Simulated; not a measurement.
# Phonons of MgTl (Pm-3m) against volume

Does MgTl (Pm-3m) expand much on heating, by its phonons?

Program: an electronic-structure code. Level of theory: DFT PBEsol, scalar-relativistic, plane waves, PAW; PAW set soft_1. Results are calculated unless marked as measured.

The database entry behind the starting cell differs from later determinations by our own check (0.1 to 0.3 % short, probably kX units), so it need not match the best structure at ambient conditions.

### 1. Starting point

It takes space group Pm-3m (No. 221, cubic). Conventional cell: a = 3.623 Å, b = 3.623 Å, c = 3.623 Å, α = 90.00°, β = 90.00°, γ = 90.00°. Nearest to Mg lie 8 Tl at 3.14 Å. Tl has 8 Mg at 3.14 Å nearest. Farther neighbours are not listed.

### 2. Response at finite wavevector

The cell comes from relaxations at this level that are not shown. Stability and thermal properties need the whole zone. Linear response on a 4×4×4 q mesh gives force constants as far as a supercell of that size would.

Contents of input.yaml:

```yaml
crystal:
  lattice:
    - [3.6228222656, 0.0, 0.0]
    - [0.0, 3.6228222656, 0.0]
    - [0.0, 0.0, 3.6228222656]
  atoms:
    - { symbol: Mg, position: [0.0, 0.0, 0.0] }
    - { symbol: Tl, position: [0.5, 0.5, 0.5] }
kpoints:
  mp_grid: { grid: [12, 12, 12] }
hamiltonian:
  xc: pbesol
  pseudopotentials: { kind: paw, paw: { folder: soft_1 }, xc_functional: pbe }
scf:
  occupations: { method: methfessel_paxton, width: 0.2 }
output:
  eigenvalues: true
phonons:
  method: dfpt
  qmesh: [4, 4, 4]
  temperatures: { t_max: 1000, t_step: 50 }
  qpath:
    path:
      - [[0.0, 0.0, 0.0], [0.0, 0.5, 0.0], [0.5, 0.5, 0.0], [0.0, 0.0, 0.0], [0.5, 0.5, 0.5], [0.0, 0.5, 0.0]]
      - [[0.5, 0.5, 0.5], [0.5, 0.5, 0.0]]
    npoints: 10
```

Command:

```bash
> dft run input.yaml --threads 4 --pin off --max-ram 10240MiB --backend cpu --events-out ev --progress --plain --runs-dir out
```

Numbers of over 12 decimals in the logs are rounded to 6 here.

What it wrote:

```text
Engine: dft, aarch64-unknown-linux-gnu
Pseudopotentials: kind: paw
Pseudopotential: Mg, paw, valence charge 10, recommended cutoff 420 eV (normal), soft_1/Mg.paw
Pseudopotential: Tl, paw, valence charge 13, recommended cutoff 420 eV (normal), soft_1/Tl.paw
Functional definition: PBEsol
  exchange = pbesol_x
  correlation = pbesol_c
Crystal: 2 atoms, lattice volume = 47.549 Å³
Basis set: ecut = 420 eV, 925 PW (Γ), exchange–correlation on 50×50×50 points (8 copies of the dense FFT grid, shifted against one another)
Bands: 16, of which v1, the nominal top of the filled ones, is band 12 counted from 1 (11 counted from 0)
Symmetry: 48 space group operations
k-points: 84 of 1728
Non-local potential: Mg, projectors of the file, l = 0: 3, l = 1: 2, l = 2: 1
Non-local potential: Tl, projectors of the file, l = 0: 2, l = 1: 2, l = 2: 2, l = 3: 1
PAW form: soft (Blöchl's): semilocal exchange-correlation on the pseudo side does not see the compensation charge
PAW frozen core: Mg, regenerated for the run's functional, and the local potential with it (the file was generated under x = pbe(κ = 0.804, μ = 0.219515), c = pbe(β = 0.066725))
PAW frozen core: Tl, regenerated for the run's functional, and the local potential with it (the file was generated under x = pbe(κ = 0.804, μ = 0.219515), c = pbe(β = 0.066725))
PAW one-centre angular grid: Mg, 110 points (default); XC on 64 Gauss nodes
PAW one-centre angular grid: Tl, 590 points (default); XC on 64 Gauss nodes
Initial density: superposition of atomic densities (chi_scale 0.1, normalization cell, long waves kept (reshape's long-wave potential 0.00 eV rms))
Initial wavefunctions: pseudopotential atomic-orbital guess
Functional: x = pbesol(κ = 0.804, μ = 0.123457), c = pbesol(β = 0.046)
SCF iter   1: F=—  HF=-13209.998133 eV  |F-HF|=—  |Δ(HF+E_count)|=         —  Δρ=2.51e-2  dr2=3.53e-1  ethr=3.10e-3  ⟨swp⟩=5.2  Hψ=6540  notcnv=0
preconditioner: auto → none  [metal: Δε(μ)=0.108 eV  Ē_g=13.120 eV  σ=0.200 eV  W_gap=0.42  n_scr=6 (ndim 8)  ℏωp=20.9 eV  f_vac=0.000  D(μ)=0.62/eV (n_scr^D=0)  sad-step TF]
SCF iter   2: F=—  HF=-13209.910113 eV  |F-HF|=—  |Δ(HF+E_count)|=   8.80e-2  S|Δr|=    0.00e0  Δρ=1.30e-2  dr2=9.41e-2  ethr=1.53e-3  ⟨swp⟩=1.8  Hψ=2278  notcnv=0  defer=4
SCF iter   3: F=—  HF=-13209.890579 eV  |F-HF|=—  |Δ(HF+E_count)|=   1.95e-2  S|Δr|=    0.00e0  Δρ=2.21e-3  dr2=2.17e-3  ethr=4.09e-4  ⟨swp⟩=2.0  Hψ=1821  notcnv=0  defer=5
SCF iter   4: F=—  HF=-13209.890548 eV  |F-HF|=—  |Δ(HF+E_count)|=   3.12e-5  S|Δr|=    0.00e0  Δρ=3.93e-4  dr2=8.24e-5  ethr=9.44e-6  ⟨swp⟩=2.5  Hψ=2402  notcnv=0  defer=23
SCF iter   5: F=—  HF=-13209.890509 eV  |F-HF|=—  |Δ(HF+E_count)|=   3.88e-5  S|Δr|=    0.00e0  Δρ=5.00e-5  dr2=7.60e-7  ethr=3.58e-7  ⟨swp⟩=2.0  Hψ=2280  notcnv=0  defer=23
SCF iter   6: F=—  HF=-13209.890512 eV  |F-HF|=—  |Δ(HF+E_count)|=   2.80e-6  S|Δr|=    0.00e0  Δρ=4.17e-6  dr2=6.12e-9  ethr=3.31e-9  ⟨swp⟩=2.1  Hψ=1954  notcnv=0  defer=23
SCF iter   7: F=—  HF=-13209.890512 eV  |F-HF|=—  |Δ(HF+E_count)|=   7.41e-9  S|Δr|=    0.00e0  Δρ=3.29e-7  dr2=4.49e-11  ethr=2.66e-11  ⟨swp⟩=2.0  Hψ=2292  notcnv=0  defer=23
SCF iter   8: F=-13209.890512 eV  HF=-13209.890512 eV  |F-HF|=7.28e-12  |Δ(HF+E_count)|=  1.06e-10  S|Δr|=    0.00e0  Δρ=1.23e-7  dr2=5.66e-12  ethr=1.00e-12  ⟨swp⟩=7.3  Hψ=5891  notcnv=0
SCF 1 converged in 8 iterations: F = -13209.890512 eV  dr2 = 5.66e-12
  greatest PAW one-centre occupation: 1.000 electrons in one spin orbital (limit 2), on the Mg atom at site 0 (counted from 0), in its partial waves of l = 0
phonons: the bands overlap, so this run is a metal and interpolates without the dipole-dipole term. If the crystal is really an insulator or semiconductor, its LO-TO splitting is missing
NSCF: frozen V_eff on 84 k-points
WARN: eigensolver did not converge in 7 slots of this pass, the one above among them; of largest residual over every band (k=53): 1 band(s) unlocked (lowest unlocked band 15, counted from 0; max residual 9.92e-4 eV among the unlocked bands, 9.92e-4 eV over every band); of lowest unlocked band (k=3): band 15
NSCF: frozen V_eff on 196 k-points
DFPT response loops at q = (0, 0, 0) (fractional): preconditioner auto → Kerker (q_TF=auto, 2.417 Å⁻¹) (partly filled bands, converged f_vac=0.000); β = 1.00, the filter's whole step (`scf.mixing.beta` (0.50) is not read by the response loops under this deck's `scf.mixing.preconditioner`; to damp them name `kerker` or `kerker_dos`, under which they read `scf.mixing.beta`, and type it under 1.00, their step now; both keys bind the ground state too); Broyden in place of MSR1
NSCF: frozen V_eff on 1176 k-points
DFPT response loops at q = (0, 0, 0.25) (fractional): mixed as the last ones told, above
NSCF: frozen V_eff on 686 k-points
DFPT response loops at q = (0, 0, -0.5) (fractional): mixed as the last ones told, above
NSCF: frozen V_eff on 2016 k-points
DFPT response loops at q = (0, 0.25, 0.25) (fractional): mixed as the last ones told, above
NSCF: frozen V_eff on 1176 k-points
DFPT response loops at q = (0, 0.25, -0.5) (fractional): mixed as the last ones told, above
NSCF: frozen V_eff on 686 k-points
DFPT response loops at q = (0, -0.5, -0.5) (fractional): mixed as the last ones told, above
NSCF: frozen V_eff on 1872 k-points
DFPT response loops at q = (0.25, 0.25, 0.25) (fractional): mixed as the last ones told, above
NSCF: frozen V_eff on 2016 k-points
DFPT response loops at q = (0.25, 0.25, -0.5) (fractional): mixed as the last ones told, above
NSCF: frozen V_eff on 1176 k-points
DFPT response loops at q = (0.25, -0.5, -0.5) (fractional): mixed as the last ones told, above
NSCF: frozen V_eff on 392 k-points
DFPT response loops at q = (-0.5, -0.5, -0.5) (fractional): mixed as the last ones told, above
SCF converged after 8 iterations
Stability not checked: this state was not tested for a lower state beside it, because cold or Methfessel-Paxton smearing, or corrected tetrahedra, fill the levels in a way that the test cannot read (fill_not_monotonic; see scf.lower_state_search)
Free energy (F): -13209.890512 eV
Harris-Foulkes:  -13209.890512 eV  (|F-HF|=7.28e-12)
Internal energy: -13209.892200 eV  (E = F + TS)
E sigma→0 (E₀):  -13209.890934 eV
Entropy (-TS):   0.001688 eV (0.844 meV/atom)
Fermi energy:    9.399915 eV
--- Per-component energies (eV) ---
  E_band       = -330.626572
  E_kinetic    = 337.208540
  E_local      = -2439.584453  (includes V_loc(G=0)·N_el)
  E_nonlocal   = 511.888429
  E_hartree    = 851.025249
  E_xc         = -211.078635
  E_vxc        = -158.127043  (∫ρ·V_xc dr)
  E_paw        = -10328.266180  (= ΣΔE_a)
  E_vpaw       = -284.062414  (= ΣTr[D̂ρ^β])
  E_aug_tail   = -0.000209  (compensation charges beyond the density's cutoff)
  E_ewald      = -1931.182137
  E_core_change = 0.097195  (= ΣΔE_core)
  E_smearing   = 0.001688  (= −TS)
  E_closure    = 0.000000  (closes the sum)
  Σ components = -13209.890512   (vs F -13209.890512, Δ=0.00e0)
--- Band table (eV; the first three rows and the last of 84) ---
  k-point 0: bands = [... 8 lower, -1.9949, -0.2508, 11.8485, 11.8485, 11.8485, 12.9241, 14.6932, 14.6932]
  k-point 1: bands = [... 8 lower, -1.9939, -0.1689, 10.6874, 11.9418, 11.9418, 13.4333, 14.7291, 15.5301]
  k-point 2: bands = [... 8 lower, -1.9912, 0.0783, 9.0655, 12.2160, 12.2160, 13.7802, 14.8342, 17.3600]
  k-point 83: bands = [... 8 lower, -1.7878, 5.7696, 9.1098, 9.1098, 9.1098, 11.5002, 11.5002, 11.5002]
--- Phonons (Γ-DFPT): 2 representative perturbations + reference (Σ response iterations 6) ---
  ASR residual: 3.850e-5 → 0.000e0 eV/Å²; symmetrization residual: 4.338e-6 eV/Å²
  ASR residual per site (eV/Å²): 2.51e-5 3.85e-5
  Γ frequencies (cm⁻¹): 0.00 0.00 0.00 148.90 148.90 148.90
--- Phonons (arbitrary-q DFPT): 10 irreducible q on the 4×4×4 mesh ---
  q = [0.0000, 0.0000, 0.0000] (star 1, of the zone-centre solve; hermiticity 4.90e-6, symmetrization 5.27e-12): -0.00 -0.00 -0.00 148.90 148.90 148.90
  q = [0.0000, 0.0000, 0.2500] (star 6, 4 solved perturbations in 1848 linear systems a pass and spin channel, the states on 588 of 1728 k-point pairs; hermiticity 2.58e-6, symmetrization 4.89e-12): 26.58 26.58 51.10 140.04 140.04 155.28
  q = [0.0000, 0.0000, -0.5000] (star 3, 4 solved perturbations in 1078 linear systems a pass and spin channel, the states on 343 of 1728 k-point pairs; hermiticity 9.12e-14, symmetrization 3.18e-12): 45.26 45.26 72.92 129.22 129.22 171.96
  q = [0.0000, 0.2500, 0.2500] (star 12, 4 solved perturbations in 3108 linear systems a pass and spin channel, the states on 1008 of 1728 k-point pairs; hermiticity 3.42e-6, symmetrization 9.06e-13): 22.63 40.59 60.69 138.07 143.80 161.60
  q = [0.0000, 0.2500, -0.5000] (star 12, 6 solved perturbations on 588 of 1728 k-point pairs; hermiticity 2.66e-6, symmetrization 6.62e-14): 44.54 49.90 50.76 135.04 158.86 168.88
  q = [0.0000, -0.5000, -0.5000] (star 3, 4 solved perturbations in 1078 linear systems a pass and spin channel, the states on 343 of 1728 k-point pairs; hermiticity 4.32e-6, symmetrization 1.47e-12): 30.79 30.79 53.08 138.83 175.29 175.29
  q = [0.2500, 0.2500, 0.2500] (star 8, 2 solved perturbations on 936 of 1728 k-point pairs; hermiticity 6.42e-7, symmetrization 1.86e-12): 40.46 40.46 54.65 153.26 153.26 157.10
  q = [0.2500, 0.2500, -0.5000] (star 12, 4 solved perturbations in 3108 linear systems a pass and spin channel, the states on 1008 of 1728 k-point pairs; hermiticity 4.90e-6, symmetrization 1.07e-12): 40.31 48.97 59.93 139.42 162.22 166.20
  q = [0.2500, -0.5000, -0.5000] (star 6, 4 solved perturbations in 1848 linear systems a pass and spin channel, the states on 588 of 1728 k-point pairs; hermiticity 1.19e-6, symmetrization 7.01e-13): 47.86 47.86 61.12 144.15 165.96 165.96
  q = [-0.5000, -0.5000, -0.5000] (star 1, 2 solved perturbations on 196 of 1728 k-point pairs; hermiticity 1.58e-13, symmetrization 5.01e-12): 60.84 60.84 60.84 146.51 146.51 146.51
  sum rule: each row above includes the acoustic sum rule's correction from the zone centre's row sums; it moved no ω² by more than (0.53 cm⁻¹)²
  mesh force constants: q→R imaginary residual 3.49e-18; ASR residual 3.850e-5 → 0.000e0 eV/Å²; symmetrization residual 2.665e-15 eV/Å²
  interpolated dispersion: 62 rows × 6 modes
  density of states and harmonic sums: on the 20×20×20 q-mesh, interpolated from the force constants of a 4×4×4 supercell (no non-analytic term)
  largest difference from the sums on the solved wave vectors: F 1.65e-2 eV, S 2.05e-5 and C_V 4.01e-6 eV/K
  zero-point energy: 0.036840 eV/cell   skipped modes (ω ≤ 0): 3   left out of the sums: 6.25e-5 of the cell's modes: C_V's classical limit lies that fraction below 3 k_B per atom; for a crystal, a wire or a layer, F and S can be off by more, and a phonons.interpolated_qmesh denser along its periods is the remedy for the sampling
```

Elapsed: 5.3 min, on 4 threads of Arm Neoverse V1, shared host; peak memory 1.8 GiB; 21 min of CPU time.

In the SCF lines HF is the Harris–Foulkes energy and dr2 the Hartree energy of the density residual, in eV; the loop may stop once dr2 is under the threshold and the program's other checks hold. Hψ counts applications of the Hamiltonian.

This step gave:

| Item | Value |
| --- | --- |
| volume per atom | 23.77 Å³ |
| gap on the k-mesh | 0 eV |
| sum-rule residual before enforcement | 3.85e-5 eV/Å² |
| lowest frequency on the path | 0 cm⁻¹ |
| point group | m-3m |
| highest frequency on the path or at a solved wavevector | 175.3 cm⁻¹ |
| mean frequency | 99.1 cm⁻¹ |
| Debye temperature (second moment) | 210 K |
| logarithmic mean frequency | 81.3 cm⁻¹ |
| highest optical mode at the zone centre (no LO-TO term) | 148.9 cm⁻¹ |
| lowest optical zone-centre mode | 148.9 cm⁻¹ |
| lowest mode on the q mesh (acoustic modes at Γ apart) | 22.63 cm⁻¹ |
| zero-point energy per atom | 18.42 meV |
| heat capacity at 300 K | 24.34 J/(mol atoms K) |
| vibrational entropy at 300 K | 48.74 J/(mol atoms K) |
| edges of the widest gap between branches, on path and mesh | 72.9, 129.2 cm⁻¹ |

Frequencies (cm⁻¹) solved at each irreducible wavevector; negative means imaginary. Frequencies by wavevector, by row:

```tsv
q in reciprocal lattice units	star	mode 1	mode 2	mode 3	mode 4	mode 5	mode 6
0 0 0	1	0	0	0	148.9	148.9	148.9
0 0 0.25	6	26.6	26.6	51.1	140	140	155.3
0 0 -0.5	3	45.3	45.3	72.9	129.2	129.2	172
0 0.25 0.25	12	22.6	40.6	60.7	138.1	143.8	161.6
0 0.25 -0.5	12	44.5	49.9	50.8	135	158.9	168.9
0 -0.5 -0.5	3	30.8	30.8	53.1	138.8	175.3	175.3
0.25 0.25 0.25	8	40.5	40.5	54.6	153.3	153.3	157.1
0.25 0.25 -0.5	12	40.3	49	59.9	139.4	162.2	166.2
0.25 -0.5 -0.5	6	47.9	47.9	61.1	144.2	166	166
-0.5 -0.5 -0.5	1	60.8	60.8	60.8	146.5	146.5	146.5
```

Symmetry leaves 10 wavevectors to solve. The lowest mode among them, the acoustic zeros apart, lies at q = (0, 0.25, 0.25) and is real, 22.6 cm⁻¹.

### 3. Relaxing at another volume, volume ratio 0.97

The volume is scaled by 0.97 and held; symmetry leaves nothing to relax, so this is a single point. The modes can then be followed against volume.

input.yaml, the sections that differ from step 2:

```yaml
crystal:
  lattice:
    - [3.5862255992, 0.0, 0.0]
    - [0.0, 3.5862255992, 0.0]
    - [0.0, 0.0, 3.5862255992]
  atoms:
    - { symbol: Mg, position: [0.0, 0.0, 0.0] }
    - { symbol: Tl, position: [0.5, 0.5, 0.5] }
output:
  forces: true
  stress: true
  eigenvalues: true
# kpoints, hamiltonian, scf: as in step 2
# phonons: removed
```

What it wrote:

```text
[...]
Crystal: 2 atoms, lattice volume = 46.122 Å³
Basis set: ecut = 420 eV, 895 PW (Γ), exchange–correlation on 48×48×48 points (8 copies of the dense FFT grid, shifted against one another)
Bands: 16, of which v1, the nominal top of the filled ones, is band 12 counted from 1 (11 counted from 0)
Symmetry: 48 space group operations
[...]
k-points: 84 of 1728
[...]
--- Band table (eV; the first three rows and the last of 84) ---
  k-point 0: bands = [... 8 lower, -1.6350, -0.0491, 12.2812, 12.2812, 12.2812, 13.5842, 15.1460, 15.1460]
  k-point 1: bands = [... 8 lower, -1.6339, 0.0351, 11.1291, 12.3771, 12.3771, 14.0528, 15.1800, 16.0156]
  k-point 2: bands = [... 8 lower, -1.6310, 0.2900, 9.4738, 12.6587, 12.6587, 14.3812, 15.2794, 17.9008]
  k-point 83: bands = [... 8 lower, -1.4121, 6.2473, 9.4520, 9.4520, 9.4520, 11.9415, 11.9415, 11.9415]
[key lines of the parts left out:]
SCF converged after 6 iterations
Free energy (F): -13209.884974 eV
Fermi energy:    9.810697 eV
P = ⅓ Tr σ = 1.2821 GPa (12.821 kbar)
```

It took 0.96 s on 4 threads; peak memory 0.35 GiB; 3 s of CPU time.

This step gave:

```
pressure        : 1.282 GPa
volume per atom : 23.06 Å³
```

The run ends at a pressure of 1.28 GPa.

### 4. Phonons at the other volume, volume ratio 0.97

The phonons are repeated at this volume on the same k and q meshes.

input.yaml, as its differences from that of step 3:

```diff
@@ -16,4 +16,11 @@
 output:
-  forces: true
-  stress: true
   eigenvalues: true
+phonons:
+  method: dfpt
+  qmesh: [4, 4, 4]
+  temperatures: { t_max: 1000, t_step: 50 }
+  qpath:
+    path:
+      - [[0.0, 0.0, 0.0], [0.0, 0.5, 0.0], [0.5, 0.5, 0.0], [0.0, 0.0, 0.0], [0.5, 0.5, 0.5], [0.0, 0.5, 0.0]]
+      - [[0.5, 0.5, 0.5], [0.5, 0.5, 0.0]]
+    npoints: 10
```

What it wrote:

```text
[...]
Crystal: 2 atoms, lattice volume = 46.122 Å³
Basis set: ecut = 420 eV, 895 PW (Γ), exchange–correlation on 48×48×48 points (8 copies of the dense FFT grid, shifted against one another)
Bands: 16, of which v1, the nominal top of the filled ones, is band 12 counted from 1 (11 counted from 0)
Symmetry: 48 space group operations
k-points: 84 of 1728
[...]
SCF iter   1: F=—  HF=-13210.000907 eV  |F-HF|=—  |Δ(HF+E_count)|=         —  Δρ=2.63e-2  dr2=3.73e-1  ethr=3.10e-3  ⟨swp⟩=5.1  Hψ=6566  notcnv=0
[...]
SCF iter   8: F=-13209.884974 eV  HF=-13209.884974 eV  |F-HF|=0.00e0  |Δ(HF+E_count)|=  9.09e-11  S|Δr|=    0.00e0  Δρ=1.28e-7  dr2=5.78e-12  ethr=1.00e-12  ⟨swp⟩=7.2  Hψ=5846  notcnv=0
SCF 1 converged in 8 iterations: F = -13209.884974 eV  dr2 = 5.78e-12
[...]
NSCF: frozen V_eff on 84 k-points
[...]
SCF converged after 8 iterations
[...]
Free energy (F): -13209.884974 eV
[...]
Internal energy: -13209.886314 eV  (E = F + TS)
E sigma→0 (E₀):  -13209.885309 eV
Entropy (-TS):   0.001340 eV (0.670 meV/atom)
Fermi energy:    9.810671 eV
[...]
--- Band table (eV; the first three rows and the last of 84) ---
  k-point 0: bands = [... 8 lower, -1.6351, -0.0491, 12.2811, 12.2811, 12.2811, 13.5842, 15.1460, 15.1460]
  k-point 1: bands = [... 8 lower, -1.6340, 0.0350, 11.1291, 12.3771, 12.3771, 14.0527, 15.1800, 16.0156]
  k-point 2: bands = [... 8 lower, -1.6311, 0.2899, 9.4738, 12.6586, 12.6586, 14.3812, 15.2794, 17.9008]
  k-point 83: bands = [... 8 lower, -1.4123, 6.2472, 9.4519, 9.4519, 9.4519, 11.9415, 11.9415, 11.9415]
[...]
ASR residual: 3.662e-5 → 0.000e0 eV/Å²; symmetrization residual: 8.056e-6 eV/Å²
  ASR residual per site (eV/Å²): 9.09e-6 3.66e-5
  Γ frequencies (cm⁻¹): 0.00 0.00 0.00 157.69 157.69 157.69
--- Phonons (arbitrary-q DFPT): 10 irreducible q on the 4×4×4 mesh ---
[...]
interpolated dispersion: 62 rows × 6 modes
[...]
```

Wall time 3.9 min (4 threads); peak memory 1.8 GiB.

Numbers from this step:

```
sum-rule residual before enforcement                       : 3.66e-5 eV/Å²
highest frequency on the path or at a solved wavevector    : 186.7 cm⁻¹
mean frequency                                             : 105.2 cm⁻¹
Debye temperature (second moment)                          : 224 K
logarithmic mean frequency                                 : 86.1 cm⁻¹
highest optical mode at the zone centre (no LO-TO term)    : 157.7 cm⁻¹
lowest optical zone-centre mode                            : 157.7 cm⁻¹
lowest mode on the q mesh (acoustic modes at Γ apart)      : 23.45 cm⁻¹
zero-point energy per atom                                 : 19.56 meV
heat capacity at 300 K                                     : 24.27 J/(mol atoms K)
vibrational entropy at 300 K                               : 47.35 J/(mol atoms K)
edges of the widest gap between branches, on path and mesh : 77.5, 138.1 cm⁻¹
```

Frequencies (cm⁻¹) solved at each irreducible wavevector; negative means imaginary. Frequencies by wavevector, by row:

```tsv
q in reciprocal lattice units	star	mode 1	mode 2	mode 3	mode 4	mode 5	mode 6
0 0 0	1	0	0	0	157.7	157.7	157.7
0 0 0.25	6	28.6	28.6	53.8	148.7	148.7	165.1
0 0 -0.5	3	48.5	48.5	77.5	138.1	138.1	184.7
0 0.25 0.25	12	23.4	42.6	63.9	146.4	154	171.6
0 0.25 -0.5	12	46.7	52.8	53.3	143.4	168.8	180.5
0 -0.5 -0.5	3	32.9	32.9	55.6	147.1	186.7	186.7
0.25 0.25 0.25	8	43.1	43.1	57.5	162.9	162.9	167.4
0.25 0.25 -0.5	12	42.5	51.4	63.1	148.7	172.2	177.4
0.25 -0.5 -0.5	6	50.4	50.4	64.2	153.3	176.3	176.3
-0.5 -0.5 -0.5	1	64.3	64.3	64.3	156.8	156.8	156.8
```

The highest optical mode at the zone centre (no LO-TO term) is 157.7 cm⁻¹, +8.8 cm⁻¹ against the base run.

(Part 1 of 2 ends here.)

[Logs are printed without paths, hosts, clocks, repeated set-up lines and the standing remarks that a program may print on its own settings, such as how far it seeks lower states.]

[Hosts, paths, dates, database ids (printed as entryN), source tags and the programs' standing remarks are cut or masked in the printed files.]
